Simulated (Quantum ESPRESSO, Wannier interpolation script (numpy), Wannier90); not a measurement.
# Turning the moments of 1T FeI2 monolayer, part 2 of 2

The moments of 1T FeI2 monolayer are set along different axes. Does the Hall vector follow them, and does its size change?

Quantum ESPRESSO and Wannier90; PBE with U = 2.25 eV on Fe, plane waves, spinors with spin–orbit coupling; Wannier interpolation.

So far. Step 3 (Relaxation): Over 12 geometries the lattice constant goes from 3.909 to 3.976 Å and the thickness between the outer atoms from 3.35 to 3.31 Å; the total force ends at 0.11 eV/Å. Step 4 (SCF on spinors, Quantum ESPRESSO): The run ends ferromagnetic, in the typed pattern.

### Step 8. Sums over the zone

Level of this step: Wannier interpolation of PBE+U plane-wave DFT on spinors with spin-orbit coupling, PseudoDojo norm-conserving fully relativistic potentials; rigid bands, intrinsic parts; majority spin along the axis (Wannier interpolation script (numpy)).

Now the model is summed over the zone. Several meshes show the convergence; the finer ones use the symmetry of the state to skip equivalent points.

A script takes Wannier90's subspace and gauge as they are, with no iterations of its own, and reads the exact spin matrices. Pairs of states closer than 0.02 eV are damped in the spin and orbital sums (the key broadening serves the optics alone). Meshes are rounded to multiples of the Wannier mesh, and the results are averaged over the point group, which imposes its zeros and equalities. The cell holds 16.1 Å along the normal, vacuum included. Logs give S/cm of that cell; tables and results give the sheet's conductance, and components with a current or field along the normal have no meaning. The axis is that of the majority spin, which the programs print as a positive magnetization.

berry.in reads:

```
seed = w
model = wannier90
reduce_mesh = true
fermi_energy = -0.14028
temperature = 300
threads = 4
moments = 0.000 0.000 3.546  -0.000 0.000 0.114  -0.000 0.000 0.114
meshes = 48 48 1  100 100 1  152 152 1
outer_window = -14.02 16.72
frozen_window = -14.02 3.17
broadening = 0.1
plane = -0.5 -0.5 -0.0  1 0 0  0 1 0
plane_points = 61
filled_bands = 22
```

Run with:

```
$ python berry.py berry.in
```

The program printed:

```text
Wannier interpolation of Berry-phase quantities

 bands 94, functions 28, k-points 16 (4 4 1), neighbours 8
 states in the outer window: 86 to 93; frozen: 26 to 28
 subspace: Omega_I = 32.5773 A^2 [...]; least singular value of the projections 3.69e-01; [...]; share on the trial orbitals 0.9530
 total spread 44.3882 A^2
   n      centre (A)                     spread (A^2)
   1    0.0000    0.0000    8.0650     3.2712
   2    0.0000    0.0000    8.0650     2.6372
   3    0.0000    0.0000    8.0650     0.5361
   4    0.0000    0.0000    8.0650     0.8715
   5    0.0000    0.0000    8.0650     0.5409
   6    0.0000    0.0000    8.0650     0.7299
[...]
sums are averaged over 12 operations of the point group (6 with time reversal)
 model ready after 1 s

 anomalous Hall conductivity at the Fermi level (S/cm)
   mesh            T = 0: yz          zx          xy    |  T: yz          zx          xy       seconds   points summed
   48   48    1          0.0         0.0         0.0  |         0.0         0.0         0.0       1.0      2304
  100  100    1          0.0         0.0         0.0  |         0.0         0.0         0.0       0.5      1040
  152  152    1          0.0         0.0         0.0  |         0.0         0.0         0.0       1.0      2240
 mesh 48 48 1: spin Hall z:xy x:yz y:zx       3.5       0.7      -1.3; orbital     -26.8     -11.7     -51.9; Nernst   0.000   0.000   0.000
 mesh 100 100 1: spin Hall z:xy x:yz y:zx       3.5       0.7      -1.3; orbital     -26.8     -11.7     -51.9; Nernst   0.000   0.000   0.000
 mesh 152 152 1: spin Hall z:xy x:yz y:zx       3.5       0.7      -1.3; orbital     -26.8     -11.7     -51.9; Nernst   0.000   0.000   0.000
 largest part removed by the averaging on the shifted mesh 48 48 1 (noise of model and mesh): ahc 0, shc 0, ohc 0

 at the Fermi level, T = 300 K: states below 22.000, density of states 0.000 /eV a cell
[...]
plasma energies xx yy zz (eV):    0.001    0.001    0.000
 spin moment of the model (muB):    0.000    0.000    3.992
 orbital moment about the atoms (muB):   0.0000   0.0000   0.7775
 spin Hall conductivity ((hbar/e) S/cm); rows current, columns field
   x         0.1        0.0        0.0
             0.0       -0.1        0.7
             0.0        1.3        0.0
   y         0.0       -0.1       -0.7
            -0.1        0.0        0.0
            -1.3        0.0        0.0
   z         0.0        3.5        0.0
            -3.5        0.0        0.0
             0.0        0.0        0.0
 orbital (atom-centred) Hall conductivity ((hbar/e) S/cm); rows current, columns field
   x       -14.8        0.0        0.0
             0.0       14.8      -11.7
             0.0       51.9        0.0
   y         0.0       14.8       11.7
            14.8        0.0        0.0
           -51.9        0.0        0.0
   z         0.0      -26.8        0.0
            26.8        0.0        0.0
             0.0        0.0        0.0
[...]
curvature map on 61 x 61 points: largest |Omega| x y z (A^2)        0.4        0.5       11.0

 hybrid Wannier centres of the lowest 22 bands of the model
   normal  place   least direct gap (eV)   Chern number
   b3      0.0          0.628                  0

 done after 5 s
```

Run time: 5.9 s. Hardware: 4 threads of Arm Neoverse V1, shared host; peak memory 0.14 GiB; 13 s of CPU time.

The model follows the run's bands within 1.81 eV of the Fermi energy to 19 meV r.m.s. and 72 meV at worst, inside the 50 and 400 meV that were set as limits.

On the meshes from coarse to fine the Hall conductance at 300 K reads 0.000, 0.000 and 0.000 e²/h. The value is small.

On the meshes from coarse to fine the spin Hall component z:xy at 300 K reads 0.015, 0.015 and 0.015 (hbar/e) e²/h. The value is small.

The flow of the hybrid Wannier centres of the lowest 22 bands gives Chern number 0.

T = 300 K, mesh [152, 152, 1]. Anomalous Hall conductivity, xy against shift of the Fermi energy, zero at the neutral filling:

| shift of the Fermi energy (eV) | anomalous Hall conductivity, xy (e²/h) |
| --- | --- |
| -1.50 | 1.18 |
| -1.40 | 2.07 |
| -1.35 | 2.22 |
| -1.25 | 2.35 |
| -1.20 | 2.35 |
| -1.10 | 1.43 |
| -1.00 | -0.911 |
| -0.95 | -0.998 |
| -0.85 | -0.774 |
| -0.75 | -0.515 |
| -0.70 | -0.362 |
| -0.60 | -0.145 |
| -0.55 | -0.083 |
| -0.45 | -0.018 |
| -0.35 | -0.001 |
| -0.30 | 0 |
| -0.20 | 0 |
| -0.10 | 0 |
| -0.05 | 0 |
| 0.00 | 0 |
| 0.05 | 0 |
| 0.10 | 0 |
| 0.20 | 0 |
| 0.30 | -0.012 |
| 0.35 | -0.04 |
| 0.45 | -0.127 |
| 0.55 | -0.208 |
| 0.60 | -0.23 |
| 0.70 | -0.199 |
| 0.75 | -0.158 |
| 0.85 | -0.03 |
| 0.95 | -0.001 |
| 1.00 | 0 |
| 1.10 | 0.008 |
| 1.20 | -0.007 |
| 1.25 | -0.029 |
| 1.35 | -0.003 |
| 1.40 | 0.009 |
| 1.50 | 0.239 |

T = 300 K, mesh [152, 152, 1]. The spin Hall conductivity, z:xy by shift of the Fermi energy, zero at the neutral filling:

| shift of the Fermi energy (eV) | spin Hall conductivity, z:xy ((hbar/e) e²/h) |
| --- | --- |
| -1.50 | 1.53 |
| -1.35 | 1.52 |
| -1.20 | 2.07 |
| -1.05 | 1.61 |
| -0.95 | 0.904 |
| -0.80 | 0.38 |
| -0.65 | 0.134 |
| -0.50 | 0.037 |
| -0.35 | 0.015 |
| -0.20 | 0.015 |
| -0.05 | 0.015 |
| 0.00 | 0.015 |
| 0.05 | 0.015 |
| 0.20 | 0.014 |
| 0.35 | -0.006 |
| 0.50 | -0.075 |
| 0.65 | -0.111 |
| 0.80 | -0.054 |
| 0.95 | -0.009 |
| 1.05 | -0.007 |
| 1.20 | -0.013 |
| 1.35 | -0.016 |
| 1.50 | 0.092 |

### Step 9. SCF on spinors, Quantum ESPRESSO

The moments are set along another axis, and the chain is run anew.

Starting order: parallel moments, majority spin along (1.00, 0.00, 0.00).

scf.in reads:

```
&control
  calculation = 'scf', prefix = 'w', outdir = './tmp', pseudo_dir = './pseudo'
/
&system
  ibrav = 0, nat = 3, ntyp = 2
  ecutwfc = 77
  occupations = 'smearing', smearing = 'fd', degauss = 0.003675
  nbnd = 39
  noncolin = .true., lspinorb = .true.
  starting_magnetization(1) = 0.375, angle1(1) = 90.0000, angle2(1) = 0.0000
/
&electrons
  conv_thr = 1e-09, mixing_beta = 0.4, mixing_mode = 'plain', electron_maxstep = 100
/
CELL_PARAMETERS angstrom
 3.97612450 0.00000000 0.00000000
 -1.98806225 3.44342482 0.00000000
 0.00000000 0.00000000 16.13000000
ATOMIC_SPECIES
 Fe 1.0 Fe.upf
 I 1.0 I.upf
ATOMIC_POSITIONS crystal
 Fe -0.00000000 -0.00000000 0.50000000
 I 0.33333333 0.66666667 0.60250078
 I 0.66666667 0.33333333 0.39749922
K_POINTS automatic
 6 6 1 0 0 0
HUBBARD ortho-atomic
 U Fe-3d 2.25
```

Run with:

```
$ OMP_NUM_THREADS=1 mpirun -n 4 pw.x -nk 4 -in scf.in > scf.out
```

The program printed:

```text
[excerpt: banner, timings and solver notes left out]
[banner, memory and clock lines left out]
     bravais-lattice index     =            0
     lattice parameter (alat)  =       7.5138  a.u.
     unit-cell volume          =    1490.3269 (a.u.)^3
     number of atoms/cell      =            3
     number of atomic types    =            2
     number of electrons       =        30.00
[...]
Note: The following floating-point exceptions are signalling: IEEE_UNDERFLOW_FLAG
Note: The following floating-point exceptions are signalling: IEEE_UNDERFLOW_FLAG
Note: The following floating-point exceptions are signalling: IEEE_UNDERFLOW_FLAG
Note: The following floating-point exceptions are signalling: IEEE_UNDERFLOW_FLAG
Note: The following floating-point exceptions are signalling: IEEE_UNDERFLOW_FLAG
Note: The following floating-point exceptions are signalling: IEEE_UNDERFLOW_FLAG
[key lines of the parts left out:]
total magnetization       =     3.99    -0.00     0.00 Bohr mag/cell
!    total energy              =    -302.40455546 Ry
the Fermi energy is    -0.2044 ev
convergence has been achieved in  35 iterations
```

Run time: 7.2 min. Hardware: 4 MPI ranks.

Read from the output:

| Property | Result |
| --- | --- |
| Fermi energy | -0.2044 eV |
| magnetization | 3.99, 0, 0 μB |
| absolute magnetization | 4 μB |

The run ends ferromagnetic, in the typed pattern.

### Step 10. Wannier90

Wannier90 is run for this member, with no localisation steps.

w.win reads:

```
num_wann = 28
num_bands = 94
exclude_bands = 1-8
dis_win_max = 16.71
dis_froz_max = 3.36
dis_num_iter = 100
dis_conv_tol = 1e-7
dis_mix_ratio = 0.8
num_iter = 0
conv_tol = 1e-6
conv_window = 4
num_print_cycles = 50
guiding_centres = true
spinors = true
spn_formatted = true
write_u_matrices = true
begin projections
f=-0.000000,-0.000000,0.500000:s;d
f=0.333333,0.666667,0.602501:s;p
f=0.666667,0.333333,0.397499:s;p
end projections
begin unit_cell_cart
ang
 3.97612450 0.00000000 0.00000000
 -1.98806225 3.44342482 0.00000000
 0.00000000 0.00000000 16.13000000
end unit_cell_cart
begin atoms_frac
Fe -0.00000000 -0.00000000 0.50000000
I 0.33333333 0.66666667 0.60250078
I 0.66666667 0.33333333 0.39749922
end atoms_frac
mp_grid = 4 4 1
begin kpoints
 0.0000000000 0.0000000000 0.0000000000
 0.0000000000 0.2500000000 0.0000000000
 0.0000000000 0.5000000000 0.0000000000
 ... (the rest of the uniform mesh)
end kpoints
```

Run with:

```
$ OMP_NUM_THREADS=1 mpirun -n 4 wannier90.x w > wannier90.out
```

The program printed:

```text
[excerpt: banners, tables of k-points and intermediate centres left out]
                                    SYSTEM
                                    ------
                              Lattice Vectors (Ang)
                    a_1     3.976125   0.000000   0.000000
                    a_2    -1.988062   3.443425   0.000000
                    a_3     0.000000   0.000000  16.130000
                   Unit Cell Volume:     220.84367  (Ang^3)
                        Reciprocal-Space Vectors (Ang^-1)
                    b_1     1.580229   0.912345  -0.000000
[...]
 All done: wannier90 exiting
```

This step gave:

- gauge-invariant spread: 33.95 Å²
- diagonal spread: 0.05319 Å²
- off-diagonal spread: 12.46 Å²
- total spread: 46.46 Å²

Interpolated by postw90 (geninterp) along a path through the zone, the model misses the run's bands near the Fermi energy by 18 meV r.m.s. (108 meV at most).

### Step 11. Interpolation on dense meshes

The same sums are made on Wannier90's model.

berry.in reads:

```
seed = w
model = wannier90
reduce_mesh = true
fermi_energy = -0.19352
temperature = 300
threads = 4
moments = 3.548 0.000 0.000  0.112 0.000 0.000  0.112 0.000 0.000
meshes = 48 48 1  100 100 1  152 152 1
outer_window = -14.03 16.71
frozen_window = -14.03 3.36
broadening = 0.1
plane = -0.5 -0.5 -0.0  1 0 0  0 1 0
plane_points = 61
filled_bands = 22
```

Run with:

```
$ python berry.py berry.in
```

The program printed:

```text
Wannier interpolation of Berry-phase quantities

 bands 94, functions 28, k-points 16 (4 4 1), neighbours 8
 states in the outer window: 86 to 93; frozen: 27 to 28
 subspace: Omega_I = 33.9492 A^2 [...]; least singular value of the projections 3.23e-01; [...]; share on the trial orbitals 0.9478
 total spread 46.4589 A^2
   n      centre (A)                     spread (A^2)
   1    0.0000    0.0000    8.0650     3.6500
   2    0.0000    0.0000    8.0650     3.6500
   3    0.0000    0.0000    8.0650     0.6535
   4    0.0000    0.0000    8.0650     0.6535
   5    0.0000    0.0000    8.0650     0.6727
   6    0.0000    0.0000    8.0650     0.6727
[...]
sums are averaged over 4 operations of the point group (0 with time reversal)
 model ready after 1 s

 anomalous Hall conductivity at the Fermi level (S/cm)
   mesh            T = 0: yz          zx          xy    |  T: yz          zx          xy       seconds   points summed
   48   48    1          0.0         0.0         0.0  |         0.0         0.0         0.0       0.9      2304
  100  100    1          0.0         0.0         0.0  |         0.0         0.0         0.0       1.1      2704
  152  152    1          0.0         0.0         0.0  |         0.0         0.0         0.0       2.4      6096
 mesh 48 48 1: spin Hall z:xy x:yz y:zx      -1.3       4.3       0.0; orbital     -45.7     -15.7     -37.1; Nernst   0.000   0.000   0.000
 mesh 100 100 1: spin Hall z:xy x:yz y:zx      -1.3       4.3       0.0; orbital     -45.7     -15.7     -37.1; Nernst   0.000   0.000   0.000
 mesh 152 152 1: spin Hall z:xy x:yz y:zx      -1.3       4.3       0.0; orbital     -45.7     -15.7     -37.1; Nernst   0.000   0.000   0.000
 largest part removed by the averaging on the shifted mesh 48 48 1 (noise of model and mesh): ahc 0, shc 0, ohc 0

 at the Fermi level, T = 300 K: states below 22.000, density of states 0.000 /eV a cell
[...]
plasma energies xx yy zz (eV):    0.000    0.000    0.000
 spin moment of the model (muB):    3.991    0.000    0.000
 orbital moment about the atoms (muB):   0.7460   0.0000   0.0000
 spin Hall conductivity ((hbar/e) S/cm); rows current, columns field
   x        -0.3        0.0        0.0
             0.0        0.2        4.3
             0.0       -4.5        0.0
   y         0.0       -0.6        1.4
            -0.8        0.0        0.0
             0.0        0.0        0.0
   z         0.0       -1.3        0.8
             0.3        0.0        0.0
             0.7        0.0        0.0
 orbital (atom-centred) Hall conductivity ((hbar/e) S/cm); rows current, columns field
   x        -5.5        0.0        0.0
             0.0        8.8      -15.7
             0.0       37.5       -1.1
   y         0.0       12.7       20.4
           -10.1        0.0        0.0
           -37.1        0.0        0.0
   z         0.0      -45.7       -6.5
            29.6        0.0        0.0
            13.3        0.0        0.0
[...]
curvature map on 61 x 61 points: largest |Omega| x y z (A^2)        1.0        0.4        0.6

 hybrid Wannier centres of the lowest 22 bands of the model
   normal  place   least direct gap (eV)   Chern number
   b3      0.0          1.237                  0

 done after 7 s
```

The job ended after 7.9 s (4 threads; peak memory 0.14 GiB).

The model follows the run's bands within 2.05 eV of the Fermi energy to 18 meV r.m.s. and 108 meV at worst, inside the 50 and 400 meV that were set as limits.

The flow of the hybrid Wannier centres of the lowest 22 bands gives Chern number 0.

The magnetic point group allows no Hall current in the plane, so the Hall and Nernst sums vanish at every filling.

### Step 12. Side by side

| run | Hall conductance, xy (e²/h) | miss along the path near the Fermi energy, r.m.s. (eV) |
| --- | --- | --- |
| spin along (0.00, 0.00, 1.00) | 0 | 0.0189 |
| spin along (1.00, 0.00, 0.00) | 0 | 0.0183 |

| run | least direct gap of the model (eV) | Chern number |
| --- | --- | --- |
| spin along (0.00, 0.00, 1.00) | 0.628 | 0 |
| spin along (1.00, 0.00, 0.00) | 1.237 | 0 |

### Step 13. Summary of results

```yaml
hall_conductance_xy_spin_along_0p00_0p00_1p00: 0 e²/h
hall_conductance_xy_spin_along_1p00_0p00_0p00: 0 e²/h
```

What this shows: The sheet's Hall conductance is 0 e²/h with the spin along the normal and 0 e²/h with it in the plane, where the symmetry of this direction forbids it at every filling. The Chern number of the lowest bands stays 0 over the series. The free energy is lowest for spin along (0.00, 0.00, 1.00), by 9.0 meV a cell; on these meshes that difference is a rough guide at best. Only the intrinsic part is computed; wherever there are carriers, scattering adds side-jump and skew parts of either sign. The typed magnetic state was kept; it was not shown to be the lowest, and a real sample may order otherwise.

[Logs and program files are shortened in this print: banners, set-up blocks, solver, clock and traceback lines can be left out without a mark of their own.]

[Logs are printed without paths, hosts, clocks, repeated set-up lines and the standing remarks that a program may print on its own settings, such as how far it seeks lower states.]

[Hosts, paths, dates, database ids (printed as entryN), source tags and the programs' standing remarks are cut or masked in the printed files.]

[Where a cell is said to come from a database of computed structures, the database is the Materials Project.]

[Lattice constants of own cells that a recipe calls measured were typed without a cited source.]

[This study's Quantum ESPRESSO runs used version 7.5.]
